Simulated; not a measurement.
## Slab bands of Cu(111)-(√3×√3)R30°-Sb surface alloy

Aim: the slab bands of Cu(111)-(√3×√3)R30°-Sb surface alloy, with their weight on the outer layers.

Method: plane-wave DFT, LDA, built-in PAW, in the first sound run; inputs show where later runs differ.

## 1. The starting structure

The cell holds 15 atoms: 14 Cu and 1 Sb. Cell: a = 4.421 Å, b = 4.421 Å, c = 26.937 Å, α = 90.0°, β = 90.0°, γ = 60.0°. Vacuum lies along c.

## 2. Relaxation

The structure is relaxed first, because levels and dipoles at a surface follow the positions of the outer atoms.

Input file input.yaml:

```yaml
crystal:
  lattice:
    - [4.4213289857, 0.0, 0.0]
    - [2.2106644929, 3.8289832201, 0.0]
    - [0.0, 0.0, 26.9369378871]
  atoms:
    - { symbol: Cu, position: [0.0, 0.33333333, 0.3341137006] }
    - { symbol: Cu, position: [0.33333333, 0.66666667, 0.3341137006] }
    - { symbol: Cu, position: [0.66666667, 0.0, 0.3341137006] }
    - { symbol: Cu, position: [0.0, 0.0, 0.4114882886] }
    - { symbol: Cu, position: [0.33333333, 0.33333333, 0.4114882886] }
    - { symbol: Cu, position: [0.66666667, 0.66666667, 0.4114882886] }
    - { symbol: Cu, position: [0.0, 0.66666667, 0.4888628766] }
    - { symbol: Cu, position: [0.33333333, 0.0, 0.4888628766] }
    - { symbol: Cu, position: [0.66666667, 0.33333333, 0.4888628766] }
    - { symbol: Cu, position: [0.0, 0.33333333, 0.5662374647] }
    - { symbol: Cu, position: [0.33333333, 0.66666667, 0.5662374647] }
    - { symbol: Cu, position: [0.66666667, 0.0, 0.5662374647] }
    - { symbol: Cu, position: [0.0, 0.0, 0.6436120527] }
    - { symbol: Cu, position: [0.33333333, 0.33333333, 0.6436120527] }
    - { symbol: Sb, position: [0.66666667, 0.66666667, 0.6658862994] }
kpoints:
  mp_grid: { grid: [12, 12, 1] }
hamiltonian:
  xc: lda
scf:
  occupations: { method: fermi_dirac, width: 0.1 }
  convergence: { dr2_threshold: 1.0e-08 }
efield:
  axis: 3
  dipole_correction: true
  ramp_position: 0.97
  ramp_width: 0.06
relax:
  f_tol: 0.01
  max_steps: 60
  constraints: [{ sites: [0, 1, 2, 3, 4, 5] }]
output:
  write_potential: true
  write_density: true
  volumetric_format: npy
```

On the command line:

```bash
$ dft run input.yaml --threads 4 --pin off --max-ram 12288MiB --backend cpu --events-out ev --progress --plain --runs-dir out
```

Numbers of over 12 decimals in the logs are rounded to 6 here.

The log of the run:

```text
Engine: dft, aarch64-unknown-linux-gnu
Pseudopotentials: kind: paw
Pseudopotential: Cu, paw, valence charge 19, recommended cutoff 420 eV (normal), Cu.paw
Pseudopotential: Sb, paw, valence charge 15, recommended cutoff 420 eV (normal), Sb.paw
Functional definition: SPW92
  exchange = slater_x
  correlation = pw_c
Crystal: 15 atoms, lattice volume = 456.021 Å³
Basis set: ecut = 420 eV, 8965 PW (Γ)
Bands: 169, of which v1, the nominal top of the filled ones, is band 141 counted from 1 (140 counted from 0)
Symmetry: 6 space group operations
Space group: P31m (ITA 157), of the structure as read, at distance tolerance 7.7e-5 Å
k-points: 19 of 144 (time reversal used)
Non-local potential: Cu, projectors of the file, l = 0: 3, l = 1: 2, l = 2: 3, l = 3: 1
Non-local potential: Sb, projectors of the file, l = 0: 2, l = 1: 2, l = 2: 2, l = 3: 2
PAW form: soft (Blöchl's): semilocal exchange-correlation on the pseudo side does not see the compensation charge
PAW frozen core: Cu, regenerated for the run's functional, and the local potential with it (the file was generated under x = pbe(κ = 0.804, μ = 0.219515), c = pbe(β = 0.066725))
PAW frozen core: Sb, regenerated for the run's functional, and the local potential with it (the file was generated under x = pbe(κ = 0.804, μ = 0.219515), c = pbe(β = 0.066725))
PAW one-centre angular grid: Cu, 590 points (default); XC on 64 Gauss nodes
PAW one-centre angular grid: Sb, 590 points (default); XC on 64 Gauss nodes
Initial density: superposition of atomic densities (neutral atoms: chi_scale 0, normalization atom), corrected by the library's trained network
Initial wavefunctions: pseudopotential atomic-orbital guess
Functional: x = slater, c = lda
SCF iter   1: F=—  HF=-98112.961228 eV  |F-HF|=—  |Δ(HF+E_count)|=         —  Δρ=1.37e-2  dr2=7.25e-1  ethr=1.77e-3  p=0.041 e·Å  D=1.63e-2 V/Å  ΔV_dip=-0.44 eV  dr2_dipole=1.71e-1  V_vac-E_F(+/−)=4.58/5.02 eV  ⟨swp⟩=7.4  Hψ=13255  notcnv=0  defer=231
efield: sawtooth ramp at fractional position 0.9700 (set: `efield.ramp_position`, or a place that a band, a saddle search or an elastic batch's reference lends), width 0.0600; the density the first Hamiltonian is built on has a dipole p = 0.041 e·Å; the dipole correction subtracts the counter field D = 1.63e-2 V/Å, which shifts the + side's vacuum level by -0.44 eV against the − side's; the planar-averaged density in the ramp window peaks in size at 2.9e-5 e/Å³
preconditioner: auto → LDOS  [metal: Δε(μ)=0.083 eV  Ē_g=9.987 eV  σ=0.100 eV  W_gap=0.20  n_scr=122 (ndim 8)  ℏωp=22.6 eV  f_vac=0.562  D(μ)=4.92/eV (n_scr^D=10)  β→1.0]
SCF iter   2: F=—  HF=-98113.733272 eV  |F-HF|=—  |Δ(HF+E_count)|=   7.72e-1  Δρ=3.61e-2  dr2=3.18e0  ethr=2.58e-4  p=0.067 e·Å  D=2.64e-2 V/Å  ΔV_dip=-0.71 eV  dr2_dipole=3.39e-4  V_vac-E_F(+/−)=4.61/5.32 eV  ⟨swp⟩=3.0  Hψ=8118  notcnv=0  defer=306  recentre
SCF iter   3: F=—  HF=-98112.874039 eV  |F-HF|=—  |Δ(HF+E_count)|=   8.59e-1  Δρ=4.27e-3  dr2=5.11e-2  ethr=2.58e-4  p=0.052 e·Å  D=2.08e-2 V/Å  ΔV_dip=-0.56 eV  dr2_dipole=6.21e-3  V_vac-E_F(+/−)=4.55/5.11 eV  ⟨swp⟩=2.8  Hψ=6819  notcnv=0  defer=317
SCF iter   4: F=—  HF=-98112.863098 eV  |F-HF|=—  |Δ(HF+E_count)|=   1.09e-2  Δρ=1.07e-3  dr2=4.68e-3  ethr=1.82e-5  p=0.058 e·Å  D=2.30e-2 V/Å  ΔV_dip=-0.62 eV  dr2_dipole=8.61e-4  V_vac-E_F(+/−)=4.53/5.15 eV  ⟨swp⟩=2.9  Hψ=4876  notcnv=0  defer=317
SCF iter   5: F=—  HF=-98112.862713 eV  |F-HF|=—  |Δ(HF+E_count)|=   3.85e-4  Δρ=4.21e-4  dr2=6.60e-4  ethr=1.66e-6  p=0.059 e·Å  D=2.32e-2 V/Å  ΔV_dip=-0.63 eV  dr2_dipole=2.94e-5  V_vac-E_F(+/−)=4.53/5.15 eV  ⟨swp⟩=2.3  Hψ=4909  notcnv=0  defer=317
SCF iter   6: F=—  HF=-98112.862698 eV  |F-HF|=—  |Δ(HF+E_count)|=   1.52e-5  Δρ=1.39e-4  dr2=9.42e-5  ethr=2.35e-7  p=0.059 e·Å  D=2.34e-2 V/Å  ΔV_dip=-0.63 eV  dr2_dipole=4.02e-8  V_vac-E_F(+/−)=4.53/5.16 eV  ⟨swp⟩=2.2  Hψ=4341  notcnv=0  defer=317
SCF iter   7: F=—  HF=-98112.862778 eV  |F-HF|=—  |Δ(HF+E_count)|=   8.04e-5  Δρ=8.00e-5  dr2=2.30e-5  ethr=3.35e-8  p=0.059 e·Å  D=2.35e-2 V/Å  ΔV_dip=-0.63 eV  dr2_dipole=7.50e-7  V_vac-E_F(+/−)=4.53/5.16 eV  ⟨swp⟩=2.1  Hψ=4496  notcnv=0  defer=317
SCF iter   8: F=—  HF=-98112.863439 eV  |F-HF|=—  |Δ(HF+E_count)|=   6.60e-4  Δρ=2.06e-5  dr2=2.91e-6  ethr=8.19e-9  p=0.059 e·Å  D=2.36e-2 V/Å  ΔV_dip=-0.64 eV  dr2_dipole=5.06e-7  V_vac-E_F(+/−)=4.53/5.17 eV  ⟨swp⟩=2.0  Hψ=4595  notcnv=0  defer=317
SCF iter   9: F=—  HF=-98112.863441 eV  |F-HF|=—  |Δ(HF+E_count)|=   2.05e-6  Δρ=2.00e-5  dr2=1.10e-6  ethr=1.03e-9  p=0.060 e·Å  D=2.37e-2 V/Å  ΔV_dip=-0.64 eV  dr2_dipole=3.34e-8  V_vac-E_F(+/−)=4.53/5.17 eV  ⟨swp⟩=2.4  Hψ=5326  notcnv=0  defer=317
SCF iter  10: F=—  HF=-98112.863441 eV  |F-HF|=—  |Δ(HF+E_count)|=   1.69e-7  Δρ=8.45e-6  dr2=3.77e-7  ethr=3.92e-10  p=0.060 e·Å  D=2.37e-2 V/Å  ΔV_dip=-0.64 eV  dr2_dipole=1.33e-7  V_vac-E_F(+/−)=4.53/5.17 eV  ⟨swp⟩=2.3  Hψ=4870  notcnv=0  defer=317
SCF iter  11: F=—  HF=-98112.863441 eV  |F-HF|=—  |Δ(HF+E_count)|=   2.37e-7  Δρ=2.12e-6  dr2=1.92e-8  ethr=1.34e-10  p=0.060 e·Å  D=2.37e-2 V/Å  ΔV_dip=-0.64 eV  dr2_dipole=7.46e-9  V_vac-E_F(+/−)=4.53/5.17 eV  ⟨swp⟩=2.0  Hψ=4121  notcnv=0  defer=317
SCF iter  12: F=-98112.863441 eV  HF=-98112.863441 eV  |F-HF|=2.88e-9  |Δ(HF+E_count)|=   6.43e-8  Δρ=1.04e-6  dr2=5.58e-9  ethr=3.56e-12  p=0.060 e·Å  D=2.37e-2 V/Å  ΔV_dip=-0.64 eV  dr2_dipole=6.62e-10  V_vac-E_F(+/−)=4.53/5.17 eV  ⟨swp⟩=9.2  Hψ=21346  notcnv=0
SCF 1 converged in 12 iterations: F = -98112.863441 eV  dr2 = 5.58e-9
  greatest PAW one-centre occupation: 1.000 electrons in one spin orbital (limit 2), on the Cu atom at site 2 (counted from 0), in its partial waves of l = 0
relax step   1: F+E_penalty+E_count = -98112.86344104 eV  Δ(F+E_penalty+E_count) = +0.000e0 eV  max|allowed force component| = 3.783e-1 eV/Å  Δτ_max = 0.0000 Å  (12 SCF iters, accepted)
Initial density: handed on by an earlier stage of this run
Initial wavefunctions: those handed on with the density
iter 1 solved again at ethr=1.71e-4 eV; its pass at ethr=3.10e-3 eV (dr2=4.80e-1 eV) is discarded
SCF iter   1: F=—  HF=-98113.158653 eV  |F-HF|=—  |Δ(HF+E_count)|=         —  Δρ=1.26e-2  dr2=4.77e-1  ethr=1.71e-4  p=0.060 e·Å  D=2.37e-2 V/Å  ΔV_dip=-0.64 eV  dr2_dipole=5.88e-2  V_vac-E_F(+/−)=4.50/5.14 eV  ⟨swp⟩=1.6  Hψ=13769  notcnv=0  defer=215
[...]
SCF iter   1: F=—  HF=-98113.074868 eV  |F-HF|=—  |Δ(HF+E_count)|=         —  Δρ=4.43e-4  dr2=8.91e-4  ethr=2.91e-6  p=0.058 e·Å  D=2.29e-2 V/Å  ΔV_dip=-0.62 eV  dr2_dipole=2.37e-4  V_vac-E_F(+/−)=4.53/5.15 eV  ⟨swp⟩=3.1  Hψ=7188  notcnv=0  defer=320
efield: sawtooth ramp at fractional position 0.9700 (set: `efield.ramp_position`, or a place that a band, a saddle search or an elastic batch's reference lends), width 0.0600; the density the first Hamiltonian is built on has a dipole p = 0.058 e·Å; the dipole correction subtracts the counter field D = 2.29e-2 V/Å, which shifts the + side's vacuum level by -0.62 eV against the − side's; the planar-averaged density in the ramp window peaks in size at 1.1e-5 e/Å³
preconditioner: auto → LDOS  [metal: Δε(μ)=0.089 eV  Ē_g=10.249 eV  σ=0.100 eV  W_gap=0.22  n_scr=122 (ndim 8)  ℏωp=22.6 eV  f_vac=0.573  D(μ)=4.44/eV (n_scr^D=10)  β→1.0]
SCF iter   2: F=—  HF=-98113.074758 eV  |F-HF|=—  |Δ(HF+E_count)|=   1.10e-4  Δρ=2.83e-4  dr2=3.25e-4  ethr=3.17e-7  p=0.058 e·Å  D=2.31e-2 V/Å  ΔV_dip=-0.62 eV  dr2_dipole=5.98e-6  V_vac-E_F(+/−)=4.53/5.15 eV  ⟨swp⟩=2.0  Hψ=5841  notcnv=0  defer=320
SCF iter   3: F=—  HF=-98113.074754 eV  |F-HF|=—  |Δ(HF+E_count)|=   3.96e-6  Δρ=3.57e-4  dr2=3.63e-4  ethr=1.15e-7  p=0.058 e·Å  D=2.28e-2 V/Å  ΔV_dip=-0.61 eV  dr2_dipole=1.02e-5  V_vac-E_F(+/−)=4.54/5.15 eV  ⟨swp⟩=2.8  Hψ=5683  notcnv=0  defer=320
SCF iter   4: F=—  HF=-98113.074694 eV  |F-HF|=—  |Δ(HF+E_count)|=   6.07e-5  Δρ=9.48e-5  dr2=3.98e-5  ethr=1.15e-7  p=0.057 e·Å  D=2.28e-2 V/Å  ΔV_dip=-0.61 eV  dr2_dipole=4.41e-7  V_vac-E_F(+/−)=4.54/5.15 eV  ⟨swp⟩=2.0  Hψ=4245  notcnv=0  defer=320
SCF iter   5: F=—  HF=-98113.074686 eV  |F-HF|=—  |Δ(HF+E_count)|=   7.84e-6  Δρ=3.54e-5  dr2=4.45e-6  ethr=1.42e-8  p=0.058 e·Å  D=2.28e-2 V/Å  ΔV_dip=-0.62 eV  dr2_dipole=5.37e-10  V_vac-E_F(+/−)=4.54/5.15 eV  ⟨swp⟩=2.1  Hψ=4534  notcnv=0  defer=320
SCF iter   6: F=—  HF=-98113.075343 eV  |F-HF|=—  |Δ(HF+E_count)|=   6.57e-4  Δρ=8.44e-6  dr2=2.93e-7  ethr=1.58e-9  p=0.058 e·Å  D=2.28e-2 V/Å  ΔV_dip=-0.62 eV  dr2_dipole=2.97e-8  V_vac-E_F(+/−)=4.54/5.15 eV  ⟨swp⟩=2.2  Hψ=5517  notcnv=0  defer=320
SCF iter   7: F=—  HF=-98113.075343 eV  |F-HF|=—  |Δ(HF+E_count)|=   4.91e-8  Δρ=5.12e-6  dr2=1.01e-7  ethr=1.04e-10  p=0.058 e·Å  D=2.28e-2 V/Å  ΔV_dip=-0.62 eV  dr2_dipole=1.02e-8  V_vac-E_F(+/−)=4.54/5.15 eV  ⟨swp⟩=3.3  Hψ=6018  notcnv=0  defer=320
SCF iter   8: F=—  HF=-98113.075343 eV  |F-HF|=—  |Δ(HF+E_count)|=   6.42e-9  Δρ=1.85e-6  dr2=1.15e-8  ethr=3.58e-11  p=0.058 e·Å  D=2.28e-2 V/Å  ΔV_dip=-0.62 eV  dr2_dipole=2.62e-11  V_vac-E_F(+/−)=4.54/5.15 eV  ⟨swp⟩=2.1  Hψ=4298  notcnv=0  defer=320
SCF iter   9: F=-98113.075343 eV  HF=-98113.075343 eV  |F-HF|=9.14e-9  |Δ(HF+E_count)|=  8.00e-10  Δρ=4.65e-7  dr2=1.19e-9  ethr=3.56e-12  p=0.058 e·Å  D=2.28e-2 V/Å  ΔV_dip=-0.62 eV  dr2_dipole=1.44e-13  V_vac-E_F(+/−)=4.54/5.15 eV  ⟨swp⟩=9.6  Hψ=21198  notcnv=0
SCF 5 converged in 9 iterations: F = -98113.075343 eV  dr2 = 1.19e-9
relax step   5: F+E_penalty+E_count = -98113.07534264 eV  Δ(F+E_penalty+E_count) = -4.146e-4 eV  max|allowed force component| = 2.507e-3 eV/Å  Δτ_max = 0.0216 Å  (9 SCF iters, accepted)
NSCF: frozen V_eff on 19 k-points
the band table was solved once a step of the walk had ended and its energy, with any forces and stress, was formed, with the checks that follow a solve (14708 applications of the Hamiltonian). They found nothing against the state; the energy, forces and stress were not computed again (output.eigenvalues in the input reference)
WARN: The output density's exchange-correlation potential varies sharply where the density is thin. Do not read a vacuum level from v_tot or v_xc, or from such a field of the output density. On a cell that repeats whose density bears no net charge and no dipole along the vacuum's axis use v_es (v_loc + v_h of the components); under efield.dipole_correction with no amplitude use v_es + v_field, which holds any externa [...]
SCF converged after 9 iterations
Free energy (F): -98113.075343 eV
Harris-Foulkes:  -98113.075343 eV  (|F-HF|=9.14e-9)
Internal energy: -98112.926088 eV  (E = F + TS)
E sigma→0 (E₀):  -98113.000715 eV
Entropy (-TS):   -0.149255 eV (-9.950 meV/atom)
Fermi energy:    3.831957 eV
Dipole field:    D = 0.022834 V/Å  (p = 0.057544 e·Å, saw-weighted, corrected)
Work function:   Φ+ = 4.5354 eV   Φ− = 5.1505 eV
Levels:          The Fermi level and band energies are counted from a zero that moves with the ramp; work functions are not
--- Per-component energies (eV) ---
  E_band       = -8706.480052
  E_kinetic    = 4421.207691
  E_local      = -810744.198663  (includes V_loc(G=0)·N_el)
  E_nonlocal   = 5895.371557
  E_hartree    = 400137.016377
  E_xc         = -1385.061392
  E_vxc        = -1714.936045  (∫ρ·V_xc dr)
  E_paw        = -26741.343215  (= ΣΔE_a)
  E_vpaw       = -6840.820135  (= ΣTr[D̂ρ^β])
  E_aug_tail   = 0.002856  (compensation charges beyond the density's cutoff)
  E_efield     = 0.000657  (sawtooth field / dipole correction)
  E_vefield    = 2.876438  (∫n·V_field dr)
  E_ewald      = 330297.223980
  E_core_change = 6.854065  (= ΣΔE_core)
  E_smearing   = -0.149255  (= −TS)
  E_closure    = 0.000000  (closes the sum)
  Σ components = -98113.075343   (vs F -98113.075343, Δ=0.00e0)
--- Forces (eV/Å), atoms counted from 1 ---
  atom   1  Cu     0.01601281    -0.02773500     0.48260753
  atom   2  Cu    -0.03202562     0.00000000     0.48260753
  atom   3  Cu     0.01601281     0.02773500     0.48260753
  atom   4  Cu    -0.00000000    -0.00000000    -0.53284899
  atom   5  Cu    -0.00000000    -0.00000000    -0.53284899
  atom   6  Cu    -0.00000000    -0.00000000    -0.38089117
  atom   7  Cu     0.00014698    -0.00000000    -0.00071696
  atom   8  Cu    -0.00007349     0.00012729    -0.00071696
  atom   9  Cu    -0.00007349    -0.00012729    -0.00071696
  atom  10  Cu     0.00002139    -0.00003705     0.00030689
  atom  11  Cu    -0.00004278     0.00000000     0.00030689
  atom  12  Cu     0.00002139     0.00003705     0.00030689
  atom  13  Cu     0.00000000     0.00000000    -0.00103682
  atom  14  Cu    -0.00000000    -0.00000000    -0.00103682
  atom  15  Sb     0.00000000     0.00000000     0.00250737
  max |Σ_I F_I| component: 4.37e-4 eV/Å
--- Band table (eV; the first three rows and the last of 19) ---
  k-point 0: bands = [... 137 lower, 4.6582, 4.8389, 4.8389, 6.1335, 6.1335, 6.4458, 6.9205, 7.0638, ... 24 higher]
  k-point 1: bands = [... 137 lower, 3.8923, 4.4292, 5.1045, 5.6721, 6.1356, 6.3349, 6.5079, 6.5805, ... 24 higher]
  k-point 2: bands = [... 137 lower, 3.7731, 3.8877, 4.5303, 4.8645, 5.3317, 5.6295, 6.1486, 6.2381, ... 24 higher]
  k-point 18: bands = [... 137 lower, 2.2413, 2.2413, 2.2454, 2.9675, 3.5644, 3.5644, 4.3989, 5.6576, ... 24 higher]
--- Relaxed structure (5 steps of the walk, 5 accepted, 0 SCFs on fresh bases) ---
  F+E_penalty+E_count = -98113.07534264 eV   max|allowed force component| = 2.507e-3 eV/Å
  atoms:
    - { symbol: Cu, position: [1.6666666935449825e-9, 0.333333, 0.3341137006] }
    - { symbol: Cu, position: [0.333333, 0.666667, 0.3341137006] }
    - { symbol: Cu, position: [0.666667, 1.6666666738076843e-9, 0.3341137006] }
    - { symbol: Cu, position: [0.0, 0.0, 0.4114882886] }
    - { symbol: Cu, position: [0.333333, 0.333333, 0.4114882886] }
    - { symbol: Cu, position: [0.666667, 0.666667, 0.4114882886] }
    - { symbol: Cu, position: [0.00210418, 0.666667, 0.485111] }
    - { symbol: Cu, position: [0.331229, 0.00210418, 0.485111] }
    - { symbol: Cu, position: [0.666667, 0.331229, 0.485111] }
    - { symbol: Cu, position: [-0.0052535, 0.338587, 0.558638] }
    - { symbol: Cu, position: [0.338587, 0.666667, 0.558638] }
    - { symbol: Cu, position: [0.666667, -0.0052535, 0.558638] }
    - { symbol: Cu, position: [-4.764519539211085e-18, -1.4907047315665639e-18, 0.632160] }
    - { symbol: Cu, position: [0.333333, 0.333333, 0.632160] }
    - { symbol: Sb, position: [0.666667, 0.666667, 0.654028] }
```

It took 5 min on 4 threads of Arm Neoverse V1, shared host; peak memory 2.2 GiB.

Step by step:

| step | energy less that of the first step (eV) | largest force component (eV/Å) |
| --- | --- | --- |
| 1 | 0.0000 | 0.3783 |
| 2 | -0.1462 | 0.2219 |
| 3 | -0.2089 | 0.0856 |
| 4 | -0.2115 | 0.0366 |
| 5 | -0.2119 | 0.0025 |

The run keeps the 6 symmetry operations that it works with, so distortions that break them were not tested.

The atoms that moved most (Å):

| atom | dx | dy | dz | length |
| --- | --- | --- | --- | --- |
| Sb15 | 0.000 | 0.000 | -0.319 | 0.319 |
| Cu14 | 0.000 | 0.000 | -0.308 | 0.308 |
| Cu13 | 0.000 | 0.000 | -0.308 | 0.308 |
| Cu12 | -0.012 | -0.020 | -0.205 | 0.206 |
| Cu10 | -0.012 | 0.020 | -0.205 | 0.206 |
| Cu11 | 0.023 | 0.000 | -0.205 | 0.206 |
| Cu7 | 0.009 | 0.000 | -0.101 | 0.101 |
| Cu9 | -0.005 | -0.008 | -0.101 | 0.101 |

This step gave:

| Quantity | Value |
| --- | --- |
| energy at zero smearing | -98113.0007 eV |
| work function, upper face | 4.535 eV |
| work function, lower face | 5.151 eV |
| dipole along the normal | 0.05754 e·Å |
| step between the vacuum levels | -0.6151 eV |

The relaxation took 5 steps and lowered the energy by 0.21 eV; the largest force on the free atoms ends at 0.0025 eV/Å.

The work function of the upper face is 4.54 eV.

[end of part 1 of 3]

[Logs are printed without paths, hosts, clocks, repeated set-up lines and the standing remarks that a program may print on its own settings, such as how far it seeks lower states.]

[Hosts, paths, dates, database ids (printed as entryN), source tags and the programs' standing remarks are cut or masked in the printed files.]

[Maps of the electrostatic potential energy from the program leave out the sawtooth potential of an applied field or a dipole correction, so their vacuum need not be flat; planar profiles and work functions include it.]
